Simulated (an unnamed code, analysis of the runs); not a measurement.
# Scatterers in a linear Ag chain, part 2 of 3

Wanted: T(E), conductance and thermopower of the chain with each of a few defects.

unnamed code; DFT PBE, plane waves, PAW; relaxation of a chain's period (the session's first sound run).

So far, conductance of the junction (G₀): step 5 (transmission between the leads, 13 atoms, spin none, defect …) 0.615. Also channels at the energy nearest the Fermi level, one spin: step 3 (bands of the perfect wire) 1.

**6. Landauer integrals, 13 atoms**

This step: Landauer integrals over the computed T(E), interpolated linearly between its energies (analysis of the runs above).

Conductance and thermopower are moments of T(E) over the thermal window; sliding the window along E stands for a gate that leaves T(E) rigid.

Numbers from this step:

| Item | Value |
| --- | --- |
| conductance at 300 K, interpolated from T(E) | 0.6151 G₀ |
| thermopower at 300 K | -3.589 μV/K |
| Lorenz number over L0 | 1.012 |

T(E) held rigid; rough near sharp steps of T(E). Table of conductance at 300 K by shift of the leads' level:

```
shift of the leads' level (eV)  conductance at 300 K (G₀)
                         -1.00                    0.00907
                         -0.85                      0.164
                         -0.75                      0.487
                         -0.60                      0.728
                         -0.50                      0.710
                         -0.35                      0.643
                         -0.25                      0.610
                         -0.10                      0.597
                          0.00                      0.615
                          0.15                      0.686
                          0.25                      0.760
                          0.40                      0.887
                          0.50                      0.956
                          0.65                      0.994
                          0.75                      0.969
                          0.90                      0.883
                          1.00                      0.816
                          1.15                      0.721
                          1.25                      0.665
                          1.40                      0.591
                          1.50                      0.545
                          1.65                      0.477
```

T(E) held rigid; rough near sharp steps of T(E). Table of thermopower at 300 K by shift of the leads' level:

```
shift of the leads' level (eV)  thermopower at 300 K (μV/K)
                         -1.00                         -193
                         -0.90                         -141
                         -0.80                        -75.8
                         -0.75                        -46.8
                         -0.65                        -10.7
                         -0.55                         1.86
                         -0.45                         4.81
                         -0.35                         4.53
                         -0.25                         2.88
                         -0.20                         1.75
                         -0.10                       -0.869
                          0.00                        -3.59
                          0.10                        -5.94
                          0.20                        -7.47
                          0.30                        -7.75
                          0.35                        -7.36
                          0.45                        -5.52
                          0.55                        -2.68
                          0.65                        0.455
                          0.75                         3.12
                          0.85                         4.92
                          0.90                         5.47
                          1.00                         6.01
                          1.10                         6.06
                          1.20                         5.90
                          1.30                         5.76
                          1.40                         5.79
                          1.45                         5.90
                          1.55                         6.35
                          1.65                         7.15
```

The two levels move by half the bias each and T(E) is held rigid. The current from the zero-bias T(E) by bias:

```
bias (V)  current from the zero-bias T(E) (μA)
   0.000                                     0
   0.100                                  4.77
   0.200                                  9.59
   0.300                                  14.5
   0.400                                  19.5
   0.500                                  24.8
   0.600                                  30.2
   0.700                                  35.8
   0.800                                  41.7
   0.900                                  47.8
   1.000                                  54.2
   1.100                                  60.7
   1.200                                  67.4
   1.300                                  74.0
   1.400                                  80.4
   1.500                                  86.4
   1.600                                  91.6
   1.700                                  96.2
   1.800                                   100
   1.900                                   104
   2.000                                   107
```

By hand, Mott's formula: S = −(π²k²T/3e) d ln T/dE, and π²k²T/3e = 7.33 μV/K × eV at 300 K. The computed T is 0.596 at -0.075 eV and 0.637 at +0.065 eV, so d ln T/dE ≈ 0.470 per eV and S ≈ -3.44 μV/K, against -3.59 from the integrals.

The thermopower is -3.59 μV/K. The Lorenz ratio is 1.01, where the Wiedemann-Franz law gives 1. Moving the level by up to 0.1 eV either way gives -5.9 to -0.87 μV/K.

**7. Relaxation of the scattering region, 13 atoms, spin none, defect C set into the chain**

This step: DFT PBE, plane waves, PAW; relaxation of a junction in a chain, ends held (unnamed code).

System of this step: linear Ag chain, C set into the chain. The cell holds 13 atoms: 12 Ag and 1 C. Cell: a = 7.500 Å, b = 7.500 Å, c = 33.339 Å, α = 90.0°, β = 90.0°, γ = 90.0°. Regions: held atoms, 7 atoms (7 Ag); free atoms, 6 atoms (5 Ag and 1 C). Vacuum lies along a and b. The structure's axis is c.

The input, input.yaml:

```yaml
crystal:
  lattice:
    - [7.5, 0.0, 0.0]
    - [0.0, 7.5, 0.0]
    - [0.0, 0.0, 33.3392231622]
  atoms:
    - { symbol: Ag, position: [0.5, 0.5, 0.0] }
    - { symbol: Ag, position: [0.5, 0.5, 0.079578997] }
    - { symbol: Ag, position: [0.5, 0.5, 0.159157993] }
    - { symbol: Ag, position: [0.5, 0.5, 0.23873699] }
    - { symbol: Ag, position: [0.5, 0.5, 0.318315987] }
    - { symbol: Ag, position: [0.5, 0.5, 0.397894984] }
    - { symbol: Ag, position: [0.5, 0.5, 0.47747398] }
    - { symbol: Ag, position: [0.5, 0.5, 0.602105016] }
    - { symbol: Ag, position: [0.5, 0.5, 0.681684013] }
    - { symbol: Ag, position: [0.5, 0.5, 0.76126301] }
    - { symbol: Ag, position: [0.5, 0.5, 0.840842007] }
    - { symbol: Ag, position: [0.5, 0.5, 0.920421003] }
    - { symbol: C, position: [0.5, 0.5, 0.540447853] }
kpoints:
  mp_grid: { grid: [1, 1, 2] }
scf:
  occupations: { method: fermi_dirac, width: 0.05 }
hamiltonian:
  xc: pbe
relax:
  constraints: [{ sites: [0, 1, 2, 3, 9, 10, 11] }]
  f_tol: 0.03
  max_steps: 40
```

Run with:

```
> dft run input.yaml --threads 4 --pin off --max-ram 8192MiB --backend cpu --events-out ev --progress --plain --runs-dir out
```

It took 29 s on 4 threads of Arm Neoverse V2, shared host; peak memory 2.5 GiB; 1.9 min of CPU time.

Relaxation path:

```
step  energy less that of the first step (eV)  largest force component (eV/Å)
   1                                   0.0000                          1.0896
   2                                  -0.0915                          0.5080
   3                                  -0.1101                          0.0962
   4                                  -0.1105                          0.0017
```

Forces are held to the 8 operations that the run works with; a distortion that breaks them can't arise in this run.

The atoms that moved most (Å):

```
atom     dx     dy      dz  length
 Ag7  0.000  0.000   0.117   0.117
 Ag8  0.000  0.000  -0.084   0.084
 Ag6  0.000  0.000   0.082   0.082
 Ag9  0.000  0.000  -0.048   0.048
 Ag5  0.000  0.000   0.036   0.036
 C13  0.000  0.000  -0.005   0.005
```

This step gave:

```yaml
energy_at_zero_smearing: -91315.9310 eV
```

The largest force component on a free atom ends at 0.002 eV/Å, under the limit of 0.03. C ends nearest to Ag at 1.98 Å and Ag at 1.98 Å.

**8. Transmission, 13 atoms, spin none, defect C set into the chain**

This step: DFT PBE, plane waves, PAW; transmission of a junction in a chain (unnamed code).

The transmission is computed for this geometry in the same way.

The input, input.yaml:

```yaml
crystal:
  lattice:
    - [7.5, 0.0, 0.0]
    - [0.0, 7.5, 0.0]
    - [0.0, 0.0, 33.3392231622]
  atoms:
    - { symbol: Ag, position: [0.5, 0.5, 0.0] }
    - { symbol: Ag, position: [0.5, 0.5, 0.079578997] }
    - { symbol: Ag, position: [0.5, 0.5, 0.159157993] }
    - { symbol: Ag, position: [0.5, 0.5, 0.23873699] }
    - { symbol: Ag, position: [0.5, 0.5, 0.3193838786] }
    - { symbol: Ag, position: [0.5, 0.5, 0.4003536497] }
    - { symbol: Ag, position: [0.5, 0.5, 0.4809826916] }
    - { symbol: Ag, position: [0.5, 0.5, 0.5995932723] }
    - { symbol: Ag, position: [0.5, 0.5, 0.6802298344] }
    - { symbol: Ag, position: [0.5, 0.5, 0.76126301] }
    - { symbol: Ag, position: [0.5, 0.5, 0.840842007] }
    - { symbol: Ag, position: [0.5, 0.5, 0.920421003] }
    - { symbol: C, position: [0.5, 0.5, 0.5402876369] }
kpoints:
  mp_grid: { grid: [1, 1, 4] }
scf:
  occupations: { method: fermi_dirac, width: 0.05 }
hamiltonian:
  xc: pbe
output:
  transmission:
    e_range: [-2, 2]
    de: 0.035
    kmesh: [1, 1]
    reduced_basis: true
    leads: [[11, 0]]
  dos: { projected: true, e_range: [-4, 3] }
  write_potential: true
  write_density: true
  volumetric_format: npy
```

Wall time 46 s (4 threads); peak memory 3 GiB.

Numbers from this step:

```yaml
energy_at_zero_smearing: -91315.9092 eV
transmission_at_the_energy_nearest_the_fermi_level_one_spin: 0.6710
step_of_the_lead_s_hamiltonian: 19.4 meV
conductance_of_the_junction: 0.6684 G₀
```

The transmission, one spin by energy, zero at the Fermi level:

```
energy (eV)  transmission, one spin
     -2.000                 0.00615
     -1.790                  2.5e-4
     -1.615                       0
     -1.405                       0
     -1.195                       0
     -0.985                   0.587
     -0.810                   0.754
     -0.600                   0.725
     -0.390                   0.730
     -0.215                   0.725
     -0.005                   0.671
      0.205                   0.584
      0.415                   0.500
      0.590                   0.444
      0.800                   0.396
      1.010                   0.364
      1.185                   0.345
      1.395                   0.328
      1.605                   0.313
      1.815                   0.298
```

Open channels of the lead, one spin against energy, zero at the Fermi level:

```
energy (eV)  open channels of the lead, one spin
     -2.000                                    3
     -1.790                                    1
     -1.615                                    0
     -1.405                                    0
     -1.195                                    0
     -0.985                                    1
     -0.810                                    1
     -0.600                                    1
     -0.390                                    1
     -0.215                                    1
     -0.005                                    1
      0.205                                    1
      0.415                                    1
      0.590                                    1
      0.800                                    1
      1.010                                    1
      1.185                                    1
      1.395                                    1
      1.605                                    1
      1.815                                    1
```

Projected DOS an atom over height of the atomic layer and energy from the Fermi level. Layers: Ag Ag Ag Ag Ag Ag Ag C Ag Ag Ag Ag Ag (hydrogen named only where alone); broadened by a Gaussian of 0.15 eV, since few k-points sample the long cell.

Ten even steps from '_' (0.0 states/eV) to '@' (13.3 states/eV), each cell a mean:
```
__________________________
__________________________
__________________________
__________________________
______________..__________
______________++__________
______________--__________
__________________________
__________________________
__________________________
__________________________
____________..__..________
__________________________
....::....__________..::::
::::::--::..______..::--::
====--==--++______++--==--
########**@@______@@**####
========++++______++++====
....::..::::______::::..::
::::::::--..::__....--::::
....::....__##__##__..::::
____________==__==________
```
Columns: height of the atomic layer (Å) from 0 to 30.7 (not evenly spaced); rows upwards: energy from the Fermi level (eV) from -3.98 to 1.47.

The conductance is 0.668 G₀, with 1 channel a spin open in the lead. The lead's Hamiltonian steps by 19.4 meV, which the program lets pass, though it counts in the error estimate.

**9. Conductance and thermopower from T(E), 13 atoms**

This step: Landauer integrals over the computed T(E), interpolated linearly between its energies (analysis of the runs above).

Numbers from this step:

```yaml
conductance_at_300_k_interpolated_from_t_e: 0.6683 G₀
thermopower_at_300_k: 3.966 μV/K
lorenz_number_over_l0: 0.9949
```

T(E) held rigid; rough near sharp steps of T(E). Conductance at 300 K against shift of the leads' level:

shift of the leads' level (eV), log10 conductance at 300 K (G₀) and a bar from the least value:
```
    -1.20       -2.3 
    -1.10       -0.8 ####################
    -1.00       -0.3 ############################
    -0.90       -0.2 ##############################
    -0.80       -0.1 ##############################
    -0.70       -0.1 ##############################
    -0.60       -0.1 ##############################
    -0.50       -0.1 ##############################
    -0.40       -0.1 ##############################
    -0.30       -0.1 ##############################
    -0.20       -0.1 ##############################
    -0.10       -0.2 ##############################
     0.00       -0.2 #############################
     0.10       -0.2 #############################
     0.20       -0.2 #############################
     0.25       -0.2 ############################
     0.35       -0.3 ############################
     0.45       -0.3 ###########################
     0.55       -0.3 ###########################
     0.65       -0.4 ###########################
     0.75       -0.4 ##########################
     0.85       -0.4 ##########################
     0.95       -0.4 ##########################
     1.05       -0.4 ##########################
     1.15       -0.5 #########################
     1.25       -0.5 #########################
     1.35       -0.5 #########################
     1.45       -0.5 #########################
     1.55       -0.5 #########################
     1.65       -0.5 #########################
```

T(E) held rigid; rough near sharp steps of T(E). Thermopower at 300 K against shift of the leads' level:

```
shift of the leads' level (eV)  thermopower at 300 K (μV/K)
                         -1.20                         -436
                         -1.10                         -158
                         -1.05                        -80.9
                         -0.95                        -21.0
                         -0.90                        -10.7
                         -0.80                        -1.01
                         -0.75                        0.808
                         -0.65                         1.27
                         -0.60                        0.770
                         -0.50                       -0.223
                         -0.45                       -0.424
                         -0.35                       -0.108
                         -0.30                        0.333
                         -0.20                         1.52
                         -0.10                         2.81
                         -0.05                         3.42
                          0.05                         4.44
                          0.10                         4.82
                          0.20                         5.32
                          0.25                         5.43
                          0.35                         5.42
                          0.40                         5.31
                          0.50                         4.95
                          0.55                         4.73
                          0.65                         4.22
                          0.75                         3.70
                          0.80                         3.44
                          0.90                         2.97
                          0.95                         2.76
                          1.05                         2.39
                          1.10                         2.24
                          1.20                         1.98
                          1.25                         1.88
                          1.35                         1.74
                          1.40                         1.69
                          1.50                         1.63
                          1.55                         1.62
                          1.65                         1.63
```

The two levels move by half the bias each and T(E) is held rigid. Current from the zero-bias T(E) against bias:

```
bias (V)  current from the zero-bias T(E) (μA)
   0.000                                     0
   0.100                                  5.18
   0.200                                  10.3
   0.300                                  15.5
   0.400                                  20.6
   0.500                                  25.6
   0.600                                  30.6
   0.700                                  35.5
   0.800                                  40.3
   0.900                                  45.0
   1.000                                  49.7
   1.100                                  54.3
   1.200                                  58.9
   1.300                                  63.4
   1.400                                  67.9
   1.500                                  72.4
   1.600                                  76.8
   1.700                                  81.2
   1.800                                  85.5
   1.900                                  89.5
   2.000                                  93.2
```

The thermopower is 3.97 μV/K. The Lorenz ratio is 0.99, where the Wiedemann-Franz law gives 1. Moving the level by up to 0.1 eV either way gives 2.8 to 4.8 μV/K.

**10. Relaxation of the scattering region, 12 atoms, spin collinear, defect one Ag replaced by Co**

This step: DFT PBE, plane waves, PAW; relaxation of a junction in a chain, ends held (unnamed code).

System of this step: linear Ag chain, one Ag replaced by Co. The cell holds 12 atoms: 11 Ag and 1 Co. Its edges and angles: a = 7.500 Å, b = 7.500 Å, c = 31.495 Å, α = 90.0°, β = 90.0°, γ = 90.0°. Regions: held atoms, 7 atoms (7 Ag); free atoms, 5 atoms (4 Ag and 1 Co). Vacuum lies along a and b. The structure's axis is c.

5 atoms at the defect are free to relax, while 7 stay where the perfect chain has them, so that the ends still repeat as a lead.

The input, input.yaml:

```yaml
crystal:
  lattice:
    - [7.5, 0.0, 0.0]
    - [0.0, 7.5, 0.0]
    - [0.0, 0.0, 31.4952231622]
  atoms:
    - { symbol: Ag, position: [0.5, 0.5, 0.0] }
    - { symbol: Ag, position: [0.5, 0.5, 0.084238232] }
    - { symbol: Ag, position: [0.5, 0.5, 0.168476465] }
    - { symbol: Ag, position: [0.5, 0.5, 0.252714697] }
    - { symbol: Ag, position: [0.5, 0.5, 0.33695293] }
    - { symbol: Ag, position: [0.5, 0.5, 0.421191162] }
    - { symbol: Co, position: [0.5, 0.5, 0.5], spin: 2.0 }
    - { symbol: Ag, position: [0.5, 0.5, 0.578808838] }
    - { symbol: Ag, position: [0.5, 0.5, 0.66304707] }
    - { symbol: Ag, position: [0.5, 0.5, 0.747285303] }
    - { symbol: Ag, position: [0.5, 0.5, 0.831523535] }
    - { symbol: Ag, position: [0.5, 0.5, 0.915761768] }
magnetization:
  spin_polarized: true
kpoints:
  mp_grid: { grid: [1, 1, 2] }
scf:
  occupations: { method: fermi_dirac, width: 0.05 }
hamiltonian:
  xc: pbe
relax:
  constraints: [{ sites: [0, 1, 2, 3, 9, 10, 11] }]
  f_tol: 0.03
  max_steps: 40
```

Wall time 40 s (4 threads); peak memory 3.7 GiB.

Relaxation path:

```
step  energy less that of the first step (eV)  largest force component (eV/Å)
   1                                   0.0000                          0.0577
   2                                  -0.0011                          0.0156
```

Forces are held to the 16 operations that the run works with; a distortion that breaks them can't arise in this run.

The atoms that moved most (Å):

```
atom     dx     dy      dz  length
 Ag9  0.000  0.000   0.010   0.010
 Ag5  0.000  0.000  -0.010   0.010
 Ag8  0.000  0.000   0.009   0.009
 Ag6  0.000  0.000  -0.009   0.009
```

Numbers from this step:

```
energy at zero smearing : -88603.9597 eV
total moment            : 2.512 μB
absolute moment         : 2.699 μB
```

Site moment by atom:

```
atom  site moment (μB)
 Ag1              0.00
 Ag2              0.00
 Ag3              0.00
 Ag4              0.00
 Ag5              0.01
 Ag6              0.02
 Co7              2.23
 Ag8              0.02
 Ag9              0.01
Ag10              0.00
Ag11              0.00
Ag12              0.00
```

The largest force component on a free atom ends at 0.016 eV/Å, under the limit of 0.03. Co ends nearest to Ag at 2.49 Å and Ag at 2.49 Å; its sphere holds +2.23 μB.

[end of part 2 of 3]

[Logs are printed without paths, hosts, clocks, repeated set-up lines and the standing remarks that a program may print on its own settings, such as how far it seeks lower states.]

[Hosts, paths, dates, database ids (printed as entryN), source tags and the programs' standing remarks are cut or masked in the printed files.]
